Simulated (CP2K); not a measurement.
# Near-edge X-ray absorption of benzaldehyde by TDDFT

Aim: the absorption lines of gas-phase benzaldehyde (O K edge), atom by atom, and how they depend on functional, basis and the core-level correction.

Main program and level: CP2K 2026.2; linear-response TDDFT with core-valence separation, all-electron GAPW.

**1. Starting point**

Bond lengths: O1–C2 1.225 Å, C2–C3 1.477 Å, C3–C4 1.398 Å, C4–C5 1.396 Å, C5–C6 1.396 Å, C6–C7 1.396 Å, C3–C8 1.398 Å, C7–C8 1.395 Å, C2–H9 1.103 Å, C4–H10 1.087 Å, C5–H11 1.087 Å, C6–H12 1.088 Å, C7–H13 1.087 Å, C8–H14 1.088 Å. Angles: O1–C2–C3 122.3°, O1–C2–H9 121.2°, C3–C2–H9 116.5°, C2–C3–C4 119.3°, C2–C3–C8 120.2°, C4–C3–C8 120.5°, C3–C4–C5 119.6°, C3–C4–H10 121.1°, C5–C4–H10 119.4°, C4–C5–C6 120.1°, C4–C5–H11 120.1°, C6–C5–H11 119.8°, C5–C6–C7 120.2°, C5–C6–H12 119.9°.

**2. Geometry**

The start structure is a rough guess, built from the bonding pattern.

Contents of run.inp:

```
&GLOBAL
  PROJECT mol
  RUN_TYPE GEO_OPT
  PRINT_LEVEL LOW
  PREFERRED_DIAG_LIBRARY SCALAPACK
&END GLOBAL
&MOTION
  &GEO_OPT
    OPTIMIZER BFGS
    MAX_ITER 60
    MAX_FORCE 6.0E-4
    MAX_DR 6.0E-3
    RMS_DR 3.0E-3
  &END GEO_OPT
&END MOTION
&FORCE_EVAL
  &DFT
    BASIS_SET_FILE_NAME BASIS_MOLOPT_UZH
    POTENTIAL_FILE_NAME POTENTIAL_UZH
    CHARGE 0
    &MGRID
      CUTOFF 320
      REL_CUTOFF 40
    &END MGRID
    &SCF
      EPS_SCF 1.0E-6
      MAX_SCF 60
    &END SCF
    &XC
      &XC_FUNCTIONAL PBE
      &END XC_FUNCTIONAL
    &END XC
  &END DFT
  &SUBSYS
    &CELL
      ABC 13 13 13
      PERIODIC XYZ
    &END CELL
    &TOPOLOGY
      &CENTER_COORDINATES
      &END CENTER_COORDINATES
    &END TOPOLOGY
    &COORD
      O     2.818400   -1.466300   -0.134600
      C     2.308300   -0.360000   -0.260000
      C     0.857900   -0.137100   -0.096000
      C     0.340800    1.152100   -0.253000
      C    -1.029700    1.368100   -0.099000
      C    -1.875600    0.301300    0.209700
      C    -1.355900   -0.984500    0.365700
      C     0.012900   -1.206600    0.213100
      H     2.917400    0.526600   -0.503400
      H     0.988800    1.990600   -0.493300
      H    -1.440900    2.367600   -0.219300
      H    -2.943100    0.471800    0.329200
      H    -2.016500   -1.814000    0.606200
      H     0.417200   -2.209400    0.334900
    &END COORD
    &KIND O
      BASIS_SET TZV2P-MOLOPT-PBE-GTH-q6
      POTENTIAL GTH-PBE-q6
    &END KIND
    &KIND C
      BASIS_SET TZV2P-MOLOPT-PBE-GTH-q4
      POTENTIAL GTH-PBE-q4
    &END KIND
    &KIND H
      BASIS_SET TZV2P-MOLOPT-PBE-GTH-q1
      POTENTIAL GTH-PBE-q1
    &END KIND
  &END SUBSYS
&END FORCE_EVAL
```

Run with:

```sh
$ OMP_NUM_THREADS=4 cp2k.psmp -i run.inp -o run.out
```

Numbers of over 12 decimals in the logs are rounded to 6 here.

Output:

```text
 [... set-up and first SCF ...]
    19 DIIS/Diag.  0.15E-05    0.8     0.00000088       -59.3877654136 -5.12E-13
  *** SCF run converged in    19 steps ***
  Electronic density on regular grids:        -39.9999999940        0.0000000060
  Core density on regular grids:               39.9999999972       -0.0000000028
  Total charge density on r-space grids:        0.0000000032
  Total charge density g-space grids:           0.0000000032
  Overlap energy of the core charge distribution:               3.58925e-06
[...]
Total charge density on r-space grids:        0.0000000556
  Total charge density g-space grids:           0.0000000556
  Overlap energy of the core charge distribution:               3.26219e-06
  Self energy of the core charge distribution:               -143.301504
  Core Hamiltonian energy:                                     43.860990
  Hartree energy:                                              57.805954
  Exchange-correlation energy:                                -17.754423
  Total energy:                                               -59.388980
 ENERGY| Total FORCE_EVAL ( QS ) energy [hartree]            -59.388980
```

Run time: 2.1 min. Hardware: 4 threads of Arm Neoverse V2, shared host; peak memory 1.2 GiB.

The optimisation converged. Bond lengths (Å): O1–C2 1.227, C2–C3 1.480, C3–C4 1.404, C3–C8 1.406, C4–C5 1.396, C5–C6 1.399, C6–C7 1.402, C7–C8 1.392, C–H 1.090 to 1.119.

**3. O K edge, PBEh(45%), aug-cc-pVDZ**

One atom of each bonding pattern is excited: O1 (bonded to C).

Contents of run.inp:

```
&GLOBAL
  PROJECT mol
  RUN_TYPE ENERGY
  PRINT_LEVEL LOW
  PREFERRED_DIAG_LIBRARY SCALAPACK
&END GLOBAL
&FORCE_EVAL
  &DFT
    BASIS_SET_FILE_NAME EMSL_BASIS_SETS
    POTENTIAL_FILE_NAME POTENTIAL
    AUTO_BASIS RI_XAS MEDIUM
    CHARGE 0
    &MGRID
      CUTOFF 300
      REL_CUTOFF 50
      NGRIDS 5
    &END MGRID
    &QS
      METHOD GAPW
    &END QS
    &POISSON
      PERIODIC NONE
      PSOLVER WAVELET
    &END POISSON
    &SCF
      SCF_GUESS ATOMIC
      EPS_SCF 1.0E-07
      MAX_SCF 60
    &END SCF
    &XC
      &XC_FUNCTIONAL
        &HYB_GGA_XC_PBEH
          _BETA 0.45
        &END HYB_GGA_XC_PBEH
      &END XC_FUNCTIONAL
      &HF
        FRACTION 0.45
        &MEMORY
          MAX_MEMORY 6000
        &END MEMORY
      &END HF
    &END XC
    &XAS_TDP
      &DONOR_STATES
        DEFINE_EXCITED BY_INDEX
        ATOM_LIST 1
        STATE_TYPES 1s
        N_SEARCH 8
        LOCALIZE
      &END DONOR_STATES
      TAMM_DANCOFF T
      N_EXCITED 30
      GRID O 150 200
      &KERNEL
        RI_REGION 3
        &XC_FUNCTIONAL
          &HYB_GGA_XC_PBEH
            _BETA 0.45
          &END HYB_GGA_XC_PBEH
        &END XC_FUNCTIONAL
        &EXACT_EXCHANGE
          FRACTION 0.45
        &END EXACT_EXCHANGE
      &END KERNEL
    &END XAS_TDP
    &LOCALIZE
    &END LOCALIZE
  &END DFT
  &SUBSYS
    &CELL
      ABC 14 14 14
      PERIODIC NONE
    &END CELL
    &TOPOLOGY
      &CENTER_COORDINATES
      &END CENTER_COORDINATES
    &END TOPOLOGY
    &COORD
      O     2.874005   -1.455282   -0.131033
      C     2.312614   -0.371203   -0.254564
      C     0.858758   -0.145451   -0.093613
      C     0.334853    1.147680   -0.252291
      C    -1.034973    1.372187   -0.101035
      C    -1.884339    0.304727    0.208487
      C    -1.365931   -0.988880    0.366024
      C    -0.000673   -1.214020    0.215740
      H     2.901109    0.546341   -0.507232
      H     1.006247    1.974121   -0.493758
      H    -1.442974    2.375427   -0.222868
      H    -2.954102    0.478691    0.326812
      H    -2.033924   -1.815790    0.606366
      H     0.429329   -2.208547    0.332965
    &END COORD
    &KIND O
      BASIS_SET aug-cc-pVDZ
      POTENTIAL ALL
    &END KIND
    &KIND C
      BASIS_SET aug-cc-pVDZ
      POTENTIAL ALL
    &END KIND
    &KIND H
      BASIS_SET aug-cc-pVDZ
      POTENTIAL ALL
    &END KIND
  &END SUBSYS
&END FORCE_EVAL
```

Output:

```text
[banner, memory and clock lines left out]
 [... set-up lines ...]
 [... banner ...]
 TOTAL NUMBERS AND MAXIMUM NUMBERS
  Total number of            - Atomic kinds:                                   3
                             - Atoms:                                         14
                             - Shell sets:                                    94
                             - Shells:                                       102
                             - Primitive Cartesian functions:                178
                             - Cartesian basis functions:                    254
                             - Spherical basis functions:                    238
  Maximum angular momentum of the orbital basis functions:                     2
 SCF PARAMETERS         Density guess:                                    ATOMIC
                        max_scf:                                              60
                        max_scf_history:                                       0
                        max_diis:                                              4
                        eps_scf:                                        1.00E-07
                        eps_scf_history:                                0.00E+00
                        eps_diis:                                       1.00E-01
                        eps_eigval:                                     1.00E-05
                        level_shift [a.u.]:                             0.000000
                        Mixing method:                           DIRECT_P_MIXING
                        No outer SCF
 Extrapolation method: initial_guess
 Number of electrons:                                                         56
 Number of occupied orbitals:                                                 28
 Number of molecular orbitals:                                                28
 Number of orbital functions:                                                238
 Number of independent orbital functions:                                    238
 SCF WAVEFUNCTION OPTIMIZATION
  Step     Update method      Time    Convergence         Total energy    Change
     1 P_Mix/Diag. 0.40E+00   13.6     4.74608594      -347.6246181019 -3.48E+02
     2 P_Mix/Diag. 0.40E+00    2.8     2.67827228      -346.3759265897  1.25E+00
     3 P_Mix/Diag. 0.40E+00    2.7     1.55304300      -345.8099663811  5.66E-01
     4 P_Mix/Diag. 0.40E+00    2.7     0.91599020      -345.5395551578  2.70E-01
     5 P_Mix/Diag. 0.40E+00    2.7     0.54310213      -345.4029949011  1.37E-01
     6 P_Mix/Diag. 0.40E+00    2.8     0.32293438      -345.3305940923  7.24E-02
     7 P_Mix/Diag. 0.40E+00    2.8     0.19214342      -345.2907045275  3.99E-02
     8 P_Mix/Diag. 0.40E+00    2.8     0.11429355      -345.2680996847  2.26E-02
     9 P_Mix/Diag. 0.40E+00    2.7     0.06794534      -345.2550372876  1.31E-02
    10 DIIS/Diag.  0.80E-03    2.8     0.05809205      -345.2473898402  7.65E-03
    11 DIIS/Diag.  0.10E-03    2.8     0.00030980      -345.2362175726  1.12E-02
    12 DIIS/Diag.  0.15E-04    2.8     0.00011895      -345.2362175928 -2.02E-08
    13 DIIS/Diag.  0.13E-04    2.8     0.00003135      -345.2362175934 -5.46E-10
    14 DIIS/Diag.  0.68E-05    2.8     0.00000840      -345.2362175936 -1.76E-10
    15 DIIS/Diag.  0.54E-05    2.8     0.00000503      -345.2362175936 -1.03E-11
    16 DIIS/Diag.  0.59E-06    2.7     0.00000103      -345.2362175936 -1.30E-11
    17 DIIS/Diag.  0.43E-06    2.7     0.00000047      -345.2362175936  5.68E-13
    18 DIIS/Diag.  0.17E-06    2.7     0.00000018      -345.2362175936 -5.68E-13
    19 DIIS/Diag.  0.90E-07    2.8     0.00000010      -345.2362175936  1.14E-13
    20 DIIS/Diag.  0.47E-07    2.7     0.00000005      -345.2362175936  2.84E-13
  *** SCF run converged in    20 steps ***
  Electronic density on regular grids:        -41.1155974932       14.8844025068
  Core density on regular grids:               56.0000000000       -0.0000000000
  Hard and soft densities (Lebedev):         -341.5110137054     -326.6266106105
  Total Rho_soft + Rho1_hard - Rho1_soft      -56.0000005881
  Total charge density (r-space):              -0.0000005881
  Total Rho_soft + Rho0_soft (g-space):        -0.0000006778
  Overlap energy of the core charge distribution:               1.29166e-05
  Self energy of the core charge distribution:               -285.162190
  Core Hamiltonian energy:                                    -55.159638
  Hartree energy:                                             107.989925
  Exchange-correlation energy:                                -10.906531
  Hartree-Fock Exchange energy:                               -20.960823
  GAPW| Exc from hard and soft atomic rho1:                   -16.496043
  GAPW| local Eh = 1 center integrals:                        -64.540930
  Total energy:                                              -345.236218
  !===========================================================================!
  !                              XAS TDP                                      !
  !    Starting TDDFPT driven X-rays absorption spectroscopy calculations     !
  !===========================================================================!
  # Create and initialize the XAS_TDP environment
 LOCALIZE| The spread relative to a set of orbitals is computed
 LOCALIZE| Orbitals to be localized: Those with index between          1 and        8
 LOCALIZE| Spread defined by the Berry phase operator
 LOCALIZE| Optimal unitary transformation generated by Jacobi algorithm
  XAS_TDP| Reference calculation: Restricted Closed-Shell Kohn-Sham
  XAS_TDP| Tamm-Dancoff Approximation (TDA): On
  XAS_TDP| Transition Dipole Representation: VELOCITY
  XAS_TDP| EPS_PGF_XAS: 1.0E-05 (= EPS_PGF_ORB)
  XAS_TDP| EPS_FILTER: 1.0E-10
  XAS_TDP| Radial Grid(s) Info: Kind,  na,  nr
                                   O, 150, 200
  XAS_TDP| RI Region's Radius:  3.00 Ang
  XAS_TDP| XC Kernel Functional(s) used for the kernel:
 [... set-up lines ...]
  XAS_TDP| Exact Exchange Kernel: Yes
  EXACT_EXCHANGE| Scale: 0.450
  EXACT_EXCHANGE| Potential : Coulomb
  EXACT_EXCHANGE| EPS_SCREENING: 1.0E-08
  XAS_TDP| Overlap matrix occupation:  1.00
  # Localizing core orbitals for better identification
    Spread Functional     sum_in -w_i ln(|z_in|^2)    sum_in w_i(1-|z_in|^2)
                          sum_in w_i(1-|z_in|^2)/n
    Initial Spread (Berry) :                 3.9397792024        3.8812024183
                                             0.4851503023
    Localization by iterative Jacobi rotation
    Localization  for spin   1 converged in      3 iterations
    Spread Functional     sum_in -w_i ln(|z_in|^2)    sum_in w_i(1-|z_in|^2)
                          sum_in w_i(1-|z_in|^2)/n
    Total Spread (Berry) :                   0.7425859940        0.7419217936
                                             0.0927402242
  # Diagonalize localized MOs wrt the KS matrix in the subspace of each excited
    atom for better donor state identification.
  # Assign the relevant subset of the    8  lowest energy MOs to excited atoms
                    Associated    Associated        Distance to   MO spread (Ang^2)
  Spin  MO index    atom index     atom kind    MO center (Ang)   -w_i ln(|z_ij|^2)
     1         1             1             O          1.291E-04           1.498E-02
  # Integrating the xc kernel on the atomic grids ...
      Excited atom, natoms in RI_REGION:
                 1                    6
  # Computing the RI 3-center Coulomb integrals ...
  # Computing the RI 3-center Exchange integrals for batch    1(/   1) of 1 atoms of kind: O
  # Start of calculations for donor state of type 1s for atom   1 of kind O
    The following localized MO(s) have been associated with the donor state(s)
    based on the overlap with the components of a minimal STO basis:
                                             Spin   MO index     overlap(sum)
                                                1          1          0.99575
    The next best overlap for spin 1 is 0.00000 for MO with index    1
    Mulliken population analysis retricted to the associated MO(s) yields:
                                                  Spin  MO index     charge
                                                     1         1      0.996
    Calculations done:
    First singlet XAS excitation energy (eV):                526.110205
  !===========================================================================!
  !     End of TDDFPT driven X-rays absorption spectroscopy calculations      !
  !===========================================================================!
 ENERGY| Total FORCE_EVAL ( QS ) energy [hartree]           -345.236218
```

It took 71 s on 4 threads; peak memory 3.3 GiB; 3.6 min of CPU time.

238 basis functions. The leading line of an atom is its first one with 35 % of the strongest within 2.5 eV of its lowest line over the strength cut. The first lines with a strength over 0.0015, states within 0.01 eV together:

| atom | energy (eV) | states | strength, one atom |
| --- | --- | --- | --- |
| O1 (bonded to C) | 526.11 | 1 | 0.0423 |
|  | 531.82 | 1 | 0.0029 |
|  | 533.62 | 1 | 0.0035 |
|  | 534.34 | 1 | 0.0026 |
|  | 534.43 | 1 | 0.0020 |
|  | 535.00 | 1 | 0.0031 |
|  | 535.49 | 2 | 0.0028 |

On this uncorrected scale the thresholds (GW2X ionisation energy less its shift, from the run below) lie at O1 533.1 eV; lines above them are discretised continuum.

Broadened with Gaussians of full width 0.5 eV, alike atoms added (oscillator strength per eV; rows of zeros left out):

| E (eV) | sum |
| --- | --- |
| 525.50 | 0.001 |
| 525.75 | 0.019 |
| 526.00 | 0.069 |
| 526.25 | 0.064 |
| 526.50 | 0.015 |
| 526.75 | 0.001 |
| 531.25 | 0.001 |
| 531.50 | 0.003 |
| 531.75 | 0.006 |
| 532.00 | 0.004 |
| 532.25 | 0.002 |
| 532.50 | 0.001 |
| 532.75 | 0.002 |
| 533.00 | 0.002 |
| 533.25 | 0.003 |
| 533.50 | 0.006 |
| 533.75 | 0.006 |
| 534.00 | 0.004 |
| 534.25 | 0.009 |
| 534.50 | 0.010 |
| 534.75 | 0.008 |
| 535.00 | 0.012 |
| 535.25 | 0.011 |
| 535.50 | 0.008 |
| 535.75 | 0.006 |
| 536.00 | 0.013 |
| 536.25 | 0.018 |
| 536.50 | 0.011 |

**4. GW2X correction, O K edge**

Changed: GW2X switched on. The orbitals of the earlier run with this functional and basis are copied in, so most of the SCF is skipped.

run.inp, as its differences from that of step 3:

```diff
@@ -25,3 +25,3 @@
     &SCF
-      SCF_GUESS ATOMIC
+      SCF_GUESS RESTART
       EPS_SCF 1.0E-07
@@ -64,2 +64,4 @@
       &END KERNEL
+      &GW2X
+      &END GW2X
     &END XAS_TDP
```

Output:

```text
 [... SCF ...]
 Total energy:                                              -345.236218
 [...]
  # Start of calculations for donor state of type 1s for atom   1 of kind O
    The following localized MO(s) have been associated with the donor state(s)
    based on the overlap with the components of a minimal STO basis:
                                             Spin   MO index     overlap(sum)
                                                1          1          0.99575
    The next best overlap for spin 1 is 0.00000 for MO with index    1
    Mulliken population analysis retricted to the associated MO(s) yields:
                                                  Spin  MO index     charge
                                                     1         1      0.996
    - GW2X correction for donor MO with spin  1 and MO index    1:
                             iteration                convergence (eV)
                                     1                       15.810485
                                     2                        5.800029
                                     3                        0.230032
                                     4                        0.000276
      Final GW2X shift for this donor MO (eV):   4.681052
    Calculations done:
    First singlet XAS excitation energy (eV):                530.791258
    Ionization potentials for XPS (GW2X):                    537.744583
  !===========================================================================!
  !     End of TDDFPT driven X-rays absorption spectroscopy calculations      !
  !===========================================================================!
 ENERGY| Total FORCE_EVAL ( QS ) energy [hartree]           -343.452427
```

It took 21 s on 4 threads; peak memory 3.3 GiB.

The closing ENERGY line (-343.452 Ha) differs from the SCF total energy (-345.236 Ha); it is printed after the GW2X step and isn't used here.

Against PBEh(45%) in aug-cc-pVDZ, the leading line moves by +4.68 eV, to 530.79 eV.

| atom | GW2X shift (eV) | core ionisation energy (eV) | leading line (eV) | term value (eV) |
| --- | --- | --- | --- | --- |
| O1 | 4.68 | 537.74 | 530.79 | 6.95 |

**5. Another functional, O K edge**

Changed: functional from PBEh(45%) to PBE0.

run.inp, as its differences from that of step 3:

```diff
@@ -32,3 +32,2 @@
         &HYB_GGA_XC_PBEH
-          _BETA 0.45
         &END HYB_GGA_XC_PBEH
@@ -36,3 +35,3 @@
       &HF
-        FRACTION 0.45
+        FRACTION 0.25
         &MEMORY
@@ -57,3 +56,2 @@
           &HYB_GGA_XC_PBEH
-            _BETA 0.45
           &END HYB_GGA_XC_PBEH
@@ -61,3 +59,3 @@
         &EXACT_EXCHANGE
-          FRACTION 0.45
+          FRACTION 0.25
         &END EXACT_EXCHANGE
```

Output:

```text
 [... SCF ...]
 Total energy:                                              -345.211789
 [...]
  # Start of calculations for donor state of type 1s for atom   1 of kind O
    The following localized MO(s) have been associated with the donor state(s)
    based on the overlap with the components of a minimal STO basis:
                                             Spin   MO index     overlap(sum)
                                                1          1          0.99496
    The next best overlap for spin 1 is 0.00000 for MO with index    1
    Mulliken population analysis retricted to the associated MO(s) yields:
                                                  Spin  MO index     charge
                                                     1         1      0.995
    Calculations done:
    First singlet XAS excitation energy (eV):                518.353800
  !===========================================================================!
  !     End of TDDFPT driven X-rays absorption spectroscopy calculations      !
  !===========================================================================!
 ENERGY| Total FORCE_EVAL ( QS ) energy [hartree]           -345.211789
```

It took 69 s on 4 threads; peak memory 3.2 GiB.

Against PBEh(45%) in aug-cc-pVDZ, the leading line moves by -7.76 eV, to 518.35 eV; the strength of O1's goes from 0.0423 to 0.0334. The next line of O1 over the strength cut lies 3.85 eV higher, against 5.71.

(Continued in part 2 of 2.)

[Banner, clock and machine lines of the logs are left out without a mark of their own.]

[Logs are printed without paths, hosts, clocks, repeated set-up lines and the standing remarks that a program may print on its own settings, such as how far it seeks lower states.]

[Hosts, paths, dates, database ids (printed as entryN), source tags and the programs' standing remarks are cut or masked in the printed files.]
